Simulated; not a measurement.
# Grüneisen parameters and expansion of BiB (hypothetical, F-43m), part 3 of 4

Aim: how the vibrations of BiB (hypothetical) shift with volume, and the expansion that follows. The crystal structure is hypothetical: it was made by swapping elements on a known structure type.

DFT PBE, scalar-relativistic, plane waves, PAW.

So far, highest frequency (cm⁻¹): step 6 (phonons, occupations Gaussian, smearing width 0.01 eV) 546.

### Step 9. Lattice dynamics at this volume, occupations Gaussian, smearing width 0.01 eV

Phonons at this volume give one point of F(V, T); meshes stay fixed along the series.

This step: DFT PBE, scalar-relativistic, plane waves, PAW.

Input file input.yaml:

```yaml
crystal:
  lattice:
    - [0.0, 2.775097535, 2.775097535]
    - [2.775097535, 0.0, 2.775097535]
    - [2.775097535, 2.775097535, 0.0]
  atoms:
    - { symbol: B, position: [0.0, 0.0, 0.0] }
    - { symbol: Bi, position: [0.25, 0.25, 0.25] }
kpoints:
  mp_grid: { grid: [12, 12, 12] }
hamiltonian:
  xc: pbe
scf:
  occupations: { method: gaussian, width: 0.01 }
output:
  eigenvalues: true
phonons:
  method: dfpt
  qmesh: [4, 4, 4]
  temperatures: { t_max: 1000, t_step: 50 }
  qpath:
    path:
      - [[0.0, 0.0, 0.0], [-0.5, -0.5, 0.0], [-0.375, -0.375, 0.25]]
      - [[-0.375, 0.0, 0.375], [0.0, 0.0, 0.0], [0.0, 0.0, 0.5], [-0.5, -0.25, 0.25], [-0.5, -0.5, 0.0]]
    npoints: 10
```

Run with:

```bash
dft run input.yaml --threads 4 --pin off --max-ram 8192MiB --backend cpu --events-out ev --progress --plain --runs-dir out
```

Numbers of over 12 decimals in the logs are rounded to 6 here.

Log:

```text
[...]
Crystal: 2 atoms, lattice volume = 42.743 Å³
Basis set: ecut = 420 eV, 869 PW (Γ), exchange–correlation on 54×54×54 points (8 copies of the dense FFT grid, shifted against one another)
Bands: 13, of which v1, the nominal top of the filled ones, is band 9 counted from 1 (8 counted from 0)
Symmetry: 24 space group operations
k-points: 72 of 1728 (time reversal used)
[...]
optical modes at Γ + LO–TO along q̂ = [0.0000, 1.0000, 0.0000]:
      ω (cm⁻¹)  modes    IR ((D/Å)²/amu)
        506.61      2             4.7312
        511.71      1             2.3656
  optical modes at Γ + LO–TO along q̂ = [0.0000, 0.0000, 1.0000]:
      ω (cm⁻¹)  modes    IR ((D/Å)²/amu)
        506.61      2             4.7312
        511.71      1             2.3656
--- Phonons (arbitrary-q DFPT): 8 irreducible q on the 4×4×4 mesh ---
[...]
interpolated dispersion: 63 rows × 6 modes
[...]
[key lines of the parts left out:]
SCF converged after 8 iterations
Free energy (F): -12550.876367 eV
Fermi energy:    10.080475 eV
```

The job ended after 3.6 min (4 threads of Arm Neoverse V2, shared host; peak memory 2.5 GiB; 14 min of CPU time).

No mode is imaginary beyond numerical noise at the solved wavevectors. The highest zone-centre mode (no LO–TO term) moved by -1.6 % for a volume change of +1.5 %.

### Step 10. A cell at another volume, V/V0 0.985

Symmetry fixes every atom, so a single point at the scaled cell gives the energy and pressure of this member.

The cell differs from the one that the last finished run ended in (a 3.925 → 3.886 Å, b 3.925 → 3.886 Å, c 3.925 → 3.886 Å).

input.yaml, the sections that differ from step 9:

```yaml
crystal:
  lattice:
    - [0.0, 2.7474827923, 2.7474827923]
    - [2.7474827923, 0.0, 2.7474827923]
    - [2.7474827923, 2.7474827923, 0.0]
  atoms:
    - { symbol: B, position: [0.0, 0.0, 0.0] }
    - { symbol: Bi, position: [0.25, 0.25, 0.25] }
output:
  forces: true
  stress: true
  eigenvalues: true
  write_density: true
  write_potential: true
  elf: true
  volumetric_format: npy
# kpoints, hamiltonian, scf: as in step 9
# phonons: removed
```

Log:

```text
[...]
Crystal: 2 atoms, lattice volume = 41.480 Å³
Basis set: ecut = 420 eV, 869 PW (Γ), exchange–correlation on 54×54×54 points (8 copies of the dense FFT grid, shifted against one another)
Bands: 13, of which v1, the nominal top of the filled ones, is band 9 counted from 1 (8 counted from 0)
Symmetry: 24 space group operations
[...]
k-points: 72 of 1728 (time reversal used)
[...]
--- Band table (eV; the first three rows and the last of 72) ---
  k-point 0: bands = [... 5 lower, -3.5856, 10.5117, 10.5117, 10.5117, 10.7788, 13.3204, 13.3204, 13.3204]
  k-point 1: bands = [... 5 lower, -3.4967, 9.1744, 10.3332, 10.3332, 11.4498, 13.5366, 13.5366, 13.5636]
  k-point 2: bands = [... 5 lower, -3.2343, 7.4890, 9.9424, 9.9424, 11.4776, 13.9984, 13.9984, 14.3202]
  k-point 71: bands = [... 5 lower, -0.5594, 3.0195, 5.9896, 6.3874, 13.8263, 14.4014, 15.5612, 16.6127]
[key lines of the parts left out:]
SCF converged after 6 iterations
Free energy (F): -12550.876259 eV
Fermi energy:    10.645488 eV
P = ⅓ Tr σ = 1.1443 GPa (11.443 kbar)
```

It took 1.4 s on 4 threads; peak memory 0.36 GiB; 4.8 s of CPU time.

The run ends at a pressure of 1.14 GPa.

### Step 11. Lattice dynamics at this volume, occupations fixed

Phonons at this volume give one point of F(V, T); meshes stay fixed along the series.

input.yaml, the sections that differ from step 10:

```yaml
scf:
  occupations: { method: fixed }
output:
  eigenvalues: true
phonons:
  method: dfpt
  qmesh: [4, 4, 4]
  temperatures: { t_max: 1000, t_step: 50 }
  qpath:
    path:
      - [[0.0, 0.0, 0.0], [-0.5, -0.5, 0.0], [-0.375, -0.375, 0.25]]
      - [[-0.375, 0.0, 0.375], [0.0, 0.0, 0.0], [0.0, 0.0, 0.5], [-0.5, -0.25, 0.25], [-0.5, -0.5, 0.0]]
    npoints: 10
# crystal, kpoints, hamiltonian: as in step 10
```

Log:

```text
[...]
Crystal: 2 atoms, lattice volume = 41.480 Å³
Basis set: ecut = 420 eV, 869 PW (Γ), exchange–correlation on 54×54×54 points (8 copies of the dense FFT grid, shifted against one another)
Bands: 13, of which v1, the nominal top of the filled ones, is band 9 counted from 1 (8 counted from 0)
Symmetry: 24 space group operations
k-points: 72 of 1728 (time reversal used)
[...]
optical modes at Γ + LO–TO along q̂ = [0.0000, 1.0000, 0.0000]:
      ω (cm⁻¹)  modes    IR ((D/Å)²/amu)
        522.95      2             6.0034
        530.76      1             3.0017
  optical modes at Γ + LO–TO along q̂ = [0.0000, 0.0000, 1.0000]:
      ω (cm⁻¹)  modes    IR ((D/Å)²/amu)
        522.95      2             6.0034
        530.76      1             3.0017
--- Phonons (arbitrary-q DFPT): 8 irreducible q on the 4×4×4 mesh ---
[...]
interpolated dispersion: 63 rows × 6 modes
[...]
[key lines of the parts left out:]
SCF converged after 8 iterations
Free energy (F): -12550.876259 eV
Fermi energy:    10.511702 eV
```

Run time: 3.2 min. Hardware: 4 threads; peak memory 2.5 GiB; 12 min of CPU time.

LO-TO term included. The phonon branches at the labelled points (cm⁻¹):

```
    point  branch 1  branch 2  branch 3  branch 4  branch 5  branch 6
        Γ         0         0         0       523       523       531
  halfway        68        68       110       498       498       544
        X        84        84       155       484       484       556
  halfway        85        93       150       482       485       550
        U        85       109       138       479       489       541
jump to K        85       109       138       479       489       541
  halfway        58        82       111       507       508       529
        Γ         0         0         0       523       523       531
  halfway        50        50       108       513       513       534
        L        62        62       152       508       508       538
  halfway        79        97       138       489       498       533
        W        99       115       129       484       485       532
  halfway        92        96       146       484       484       545
        X        84        84       155       484       484       556
```

The phonon branches as a text plot (rows in cm⁻¹):

```
    544 |  ******************              **********************
    521 |****                ******************
    498 |    *****      *********              ***********
    474 |         ***********                          **********
    451 |
    428 |
    405 |
    382 |
    359 |
    336 |
    312 |
    289 |
    266 |
    243 |
    220 |
    197 |
    174 |
    150 |         ********                     *******       ****
    127 |       **        ******             **       *******
    104 |      *       ***********          *         ********
     81 |   *** *************** * **       *       ******     ***
     58 |  * ***               ******    ** *********
     35 | ***                     ****  ****
     12 |**                          ****
         Γ           X  U|K            Γ         L        W     X
```

No mode is imaginary beyond numerical noise at the solved wavevectors. The highest zone-centre mode (no LO–TO term) moved by +1.6 % for a volume change of -1.5 %.

### Step 12. A cell at another volume, V/V0 1.03

Symmetry fixes every atom, so a single point at the scaled cell gives the energy and pressure of this member.

The cell differs from the one that the last finished run ended in (a 3.886 → 3.944 Å, b 3.886 → 3.944 Å, c 3.886 → 3.944 Å).

Input file input.yaml:

```yaml
crystal:
  lattice:
    - [0.0, 2.7887011717, 2.7887011717]
    - [2.7887011717, 0.0, 2.7887011717]
    - [2.7887011717, 2.7887011717, 0.0]
  atoms:
    - { symbol: B, position: [0.0, 0.0, 0.0] }
    - { symbol: Bi, position: [0.25, 0.25, 0.25] }
kpoints:
  mp_grid: { grid: [12, 12, 12] }
hamiltonian:
  xc: pbe
scf:
  occupations: { method: gaussian, width: 0.01 }
output:
  forces: true
  stress: true
  eigenvalues: true
```

Log:

```text
[...]
Crystal: 2 atoms, lattice volume = 43.375 Å³
Basis set: ecut = 420 eV, 869 PW (Γ), exchange–correlation on 54×54×54 points (8 copies of the dense FFT grid, shifted against one another)
Bands: 13, of which v1, the nominal top of the filled ones, is band 9 counted from 1 (8 counted from 0)
Symmetry: 24 space group operations
[...]
k-points: 72 of 1728 (time reversal used)
[...]
--- Band table (eV; the first three rows and the last of 72) ---
  k-point 0: bands = [... 5 lower, -3.9130, 9.7745, 9.8414, 9.8414, 9.8414, 12.5863, 12.5863, 12.5863]
  k-point 1: bands = [... 5 lower, -3.8286, 8.4167, 9.6723, 9.6723, 10.5844, 12.7923, 12.7923, 12.8149]
  k-point 2: bands = [... 5 lower, -3.5803, 6.8142, 9.3010, 9.3010, 10.6374, 13.2361, 13.2361, 13.5404]
  k-point 71: bands = [... 5 lower, -1.1029, 2.5258, 5.5551, 5.9281, 13.0181, 13.7231, 14.6770, 15.8646]
[key lines of the parts left out:]
SCF converged after 6 iterations
Free energy (F): -12550.870379 eV
Fermi energy:    9.844493 eV
P = ⅓ Tr σ = -1.9878 GPa (-19.878 kbar)
```

Run time: 1 s. Hardware: 4 threads; peak memory 0.35 GiB; 3.4 s of CPU time.

The run ends at a pressure of -1.99 GPa.

### Step 13. Lattice dynamics at this volume, occupations Gaussian, smearing width 0.01 eV (run 2)

Phonons at this volume give one point of F(V, T); meshes stay fixed along the series.

input.yaml, the sections that differ from step 12:

```yaml
output:
  eigenvalues: true
phonons:
  method: dfpt
  qmesh: [4, 4, 4]
  temperatures: { t_max: 1000, t_step: 50 }
  qpath:
    path:
      - [[0.0, 0.0, 0.0], [-0.5, -0.5, 0.0], [-0.375, -0.375, 0.25]]
      - [[-0.375, 0.0, 0.375], [0.0, 0.0, 0.0], [0.0, 0.0, 0.5], [-0.5, -0.25, 0.25], [-0.5, -0.5, 0.0]]
    npoints: 10
# crystal, kpoints, hamiltonian, scf: as in step 12
```

Log:

```text
[...]
Crystal: 2 atoms, lattice volume = 43.375 Å³
Basis set: ecut = 420 eV, 869 PW (Γ), exchange–correlation on 54×54×54 points (8 copies of the dense FFT grid, shifted against one another)
Bands: 13, of which v1, the nominal top of the filled ones, is band 9 counted from 1 (8 counted from 0)
Symmetry: 24 space group operations
k-points: 72 of 1728 (time reversal used)
[...]
k-point 71: bands = [... 5 lower, -1.1029, 2.5257, 5.5551, 5.9280, 13.0181, 13.7230, 14.6770, 15.8644]
[...]
ASR residual: 4.864e-5 → 0.000e0 eV/Å²; symmetrization residual: 3.479e-7 eV/Å²
  ASR residual per site (eV/Å²): 2.36e-5 4.86e-5
  Γ frequencies (cm⁻¹): 0.00 0.00 0.00 439.79 439.79 439.79
--- Phonons (arbitrary-q DFPT): 8 irreducible q on the 4×4×4 mesh ---
[...]
interpolated dispersion: 62 rows × 6 modes
[...]
[key lines of the parts left out:]
SCF converged after 8 iterations
Free energy (F): -12550.870379 eV
Fermi energy:    9.844449 eV
```

It took 3.3 min on 4 threads; peak memory 2.5 GiB.

No mode is imaginary beyond numerical noise at the solved wavevectors. The highest zone-centre mode (no LO–TO term) moved by -14.6 % for a volume change of +3.0 %.

### Step 14. Single point at a scaled cell, V/V0 0.97

Symmetry fixes every atom, so a single point at the scaled cell gives the energy and pressure of this member.

The cell differs from the one that the last finished run ended in (a 3.944 → 3.866 Å, b 3.944 → 3.866 Å, c 3.944 → 3.866 Å).

input.yaml, the sections that differ from step 13:

```yaml
crystal:
  lattice:
    - [0.0, 2.7334647791, 2.7334647791]
    - [2.7334647791, 0.0, 2.7334647791]
    - [2.7334647791, 2.7334647791, 0.0]
  atoms:
    - { symbol: B, position: [0.0, 0.0, 0.0] }
    - { symbol: Bi, position: [0.25, 0.25, 0.25] }
output:
  forces: true
  stress: true
  eigenvalues: true
  write_density: true
  write_potential: true
  elf: true
  volumetric_format: npy
# kpoints, hamiltonian, scf: as in step 13
# phonons: removed
```

Log:

```text
[...]
Crystal: 2 atoms, lattice volume = 40.848 Å³
Basis set: ecut = 420 eV, 821 PW (Γ), exchange–correlation on 54×54×54 points (8 copies of the dense FFT grid, shifted against one another)
Bands: 13, of which v1, the nominal top of the filled ones, is band 9 counted from 1 (8 counted from 0)
Symmetry: 24 space group operations
[...]
k-points: 72 of 1728 (time reversal used)
[...]
--- Band table (eV; the first three rows and the last of 72) ---
  k-point 0: bands = [... 5 lower, -3.4707, 10.7494, 10.7494, 10.7494, 11.1317, 13.5799, 13.5799, 13.5799]
  k-point 1: bands = [... 5 lower, -3.3801, 9.4368, 10.5673, 10.5673, 11.7591, 13.7996, 13.7996, 13.8279]
  k-point 2: bands = [... 5 lower, -3.1128, 7.7249, 10.1695, 10.1695, 11.7757, 14.2676, 14.2676, 14.5947]
  k-point 71: bands = [... 5 lower, -0.3681, 3.1947, 6.1432, 6.5500, 14.1118, 14.6405, 15.8714, 16.8755]
[key lines of the parts left out:]
SCF converged after 6 iterations
Free energy (F): -12550.869329 eV
Fermi energy:    10.940685 eV
P = ⅓ Tr σ = 2.3886 GPa (23.886 kbar)
```

Elapsed: 1.4 s, on 4 threads; peak memory 0.35 GiB; 4.8 s of CPU time.

The run ends at a pressure of 2.39 GPa.

### Step 15. Lattice dynamics at this volume, occupations fixed

Phonons at this volume give one point of F(V, T); meshes stay fixed along the series.

input.yaml, the sections that differ from step 14:

```yaml
scf:
  occupations: { method: fixed }
output:
  eigenvalues: true
phonons:
  method: dfpt
  qmesh: [4, 4, 4]
  temperatures: { t_max: 1000, t_step: 50 }
  qpath:
    path:
      - [[0.0, 0.0, 0.0], [-0.5, -0.5, 0.0], [-0.375, -0.375, 0.25]]
      - [[-0.375, 0.0, 0.375], [0.0, 0.0, 0.0], [0.0, 0.0, 0.5], [-0.5, -0.25, 0.25], [-0.5, -0.5, 0.0]]
    npoints: 10
# crystal, kpoints, hamiltonian: as in step 14
```

Log:

```text
[...]
Crystal: 2 atoms, lattice volume = 40.848 Å³
Basis set: ecut = 420 eV, 821 PW (Γ), exchange–correlation on 54×54×54 points (8 copies of the dense FFT grid, shifted against one another)
Bands: 13, of which v1, the nominal top of the filled ones, is band 9 counted from 1 (8 counted from 0)
Symmetry: 24 space group operations
k-points: 72 of 1728 (time reversal used)
[...]
optical modes at Γ + LO–TO along q̂ = [0.0000, 1.0000, 0.0000]:
      ω (cm⁻¹)  modes    IR ((D/Å)²/amu)
        531.15      2             6.6921
        540.30      1             3.3461
  optical modes at Γ + LO–TO along q̂ = [0.0000, 0.0000, 1.0000]:
      ω (cm⁻¹)  modes    IR ((D/Å)²/amu)
        531.15      2             6.6921
        540.30      1             3.3461
--- Phonons (arbitrary-q DFPT): 8 irreducible q on the 4×4×4 mesh ---
[...]
interpolated dispersion: 63 rows × 6 modes
[...]
[key lines of the parts left out:]
SCF converged after 8 iterations
Free energy (F): -12550.869329 eV
Fermi energy:    10.749372 eV
```

Wall time 3.2 min (4 threads); peak memory 2.5 GiB.

LO-TO term included. Phonon branches along the path, in cm⁻¹:

```
    point  branch 1  branch 2  branch 3  branch 4  branch 5  branch 6
        Γ         0         0         0       531       531       540
  halfway        68        68       112       508       508       553
        X        84        84       158       495       495       565
  halfway        85        94       153       493       496       561
        U        85       110       141       490       500       552
jump to K        85       110       141       490       500       552
  halfway        58        83       113       516       518       540
        Γ         0         0         0       531       531       540
  halfway        50        50       110       522       522       544
        L        61        61       155       518       518       549
  halfway        80        98       140       499       508       545
        W       100       116       131       495       495       545
  halfway        92        97       149       494       495       556
        X        84        84       158       495       495       565
```

The phonon branches as a text plot (rows in cm⁻¹):

```
    553 |  ********************           ***********************
    530 |****                  ****************
    506 |    ********************              ******************
    483 |              ******                           **  ***
    459 |
    436 |
    412 |
    389 |
    365 |
    341 |
    318 |
    294 |
    271 |
    247 |
    224 |
    200 |
    177 |
    153 |         ********                     *******       ****
    130 |       **        ******             **       *******
    106 |      *        **********          *         ********
     82 |   *** *************** * **       *        *****     ***
     59 |  * ***               ******    ** *********
     35 | ***                     ****  * **
     12 |**                          *****
         Γ           X  U|K            Γ         L        W     X
```

No mode is imaginary beyond numerical noise at the solved wavevectors. The highest zone-centre mode (no LO–TO term) moved by +3.2 % for a volume change of -3.0 %.

### Step 16. A cell at another volume, V/V0 1.05

Symmetry fixes every atom, so a single point at the scaled cell gives the energy and pressure of this member.

The cell differs from the one that the last finished run ended in (a 3.866 → 3.969 Å, b 3.866 → 3.969 Å, c 3.866 → 3.969 Å).

Input file input.yaml:

```yaml
crystal:
  lattice:
    - [0.0, 2.8066354342, 2.8066354342]
    - [2.8066354342, 0.0, 2.8066354342]
    - [2.8066354342, 2.8066354342, 0.0]
  atoms:
    - { symbol: B, position: [0.0, 0.0, 0.0] }
    - { symbol: Bi, position: [0.25, 0.25, 0.25] }
kpoints:
  mp_grid: { grid: [12, 12, 12] }
hamiltonian:
  xc: pbe
scf:
  occupations: { method: gaussian, width: 0.01 }
output:
  forces: true
  stress: true
  eigenvalues: true
  write_density: true
  write_potential: true
  elf: true
  volumetric_format: npy
```

Log:

```text
[...]
Crystal: 2 atoms, lattice volume = 44.217 Å³
Basis set: ecut = 420 eV, 869 PW (Γ), exchange–correlation on 54×54×54 points (8 copies of the dense FFT grid, shifted against one another)
Bands: 13, of which v1, the nominal top of the filled ones, is band 9 counted from 1 (8 counted from 0)
Symmetry: 24 space group operations
[...]
k-points: 72 of 1728 (time reversal used)
[...]
--- Band table (eV; the first three rows and the last of 72) ---
  k-point 0: bands = [... 5 lower, -4.0507, 9.3528, 9.5621, 9.5621, 9.5621, 12.2797, 12.2797, 12.2797]
  k-point 1: bands = [... 5 lower, -3.9683, 8.0929, 9.3969, 9.3969, 10.2285, 12.4815, 12.4815, 12.5021]
  k-point 2: bands = [... 5 lower, -3.7260, 6.5290, 9.0337, 9.0337, 10.2884, 12.9175, 12.9175, 13.2135]
  k-point 71: bands = [... 5 lower, -1.3311, 2.3205, 5.3737, 5.7366, 12.6808, 13.4389, 14.3049, 15.5499]
[key lines of the parts left out:]
SCF converged after 6 iterations
Free energy (F): -12550.856789 eV
Fermi energy:    9.565174 eV
P = ⅓ Tr σ = -3.1585 GPa (-31.585 kbar)
```

Wall time 1.4 s (4 threads); peak memory 0.36 GiB.

The run ends at a pressure of -3.16 GPa.

[end of part 3 of 4]

[Logs are printed without paths, hosts, clocks, repeated set-up lines and the standing remarks that a program may print on its own settings, such as how far it seeks lower states.]

[Hosts, paths, dates, database ids (printed as entryN), source tags and the programs' standing remarks are cut or masked in the printed files.]

[A step with changed settings may run another functional than the one named; its input shows which.]

[Of the runs on displaced cells, only some may be shown.]
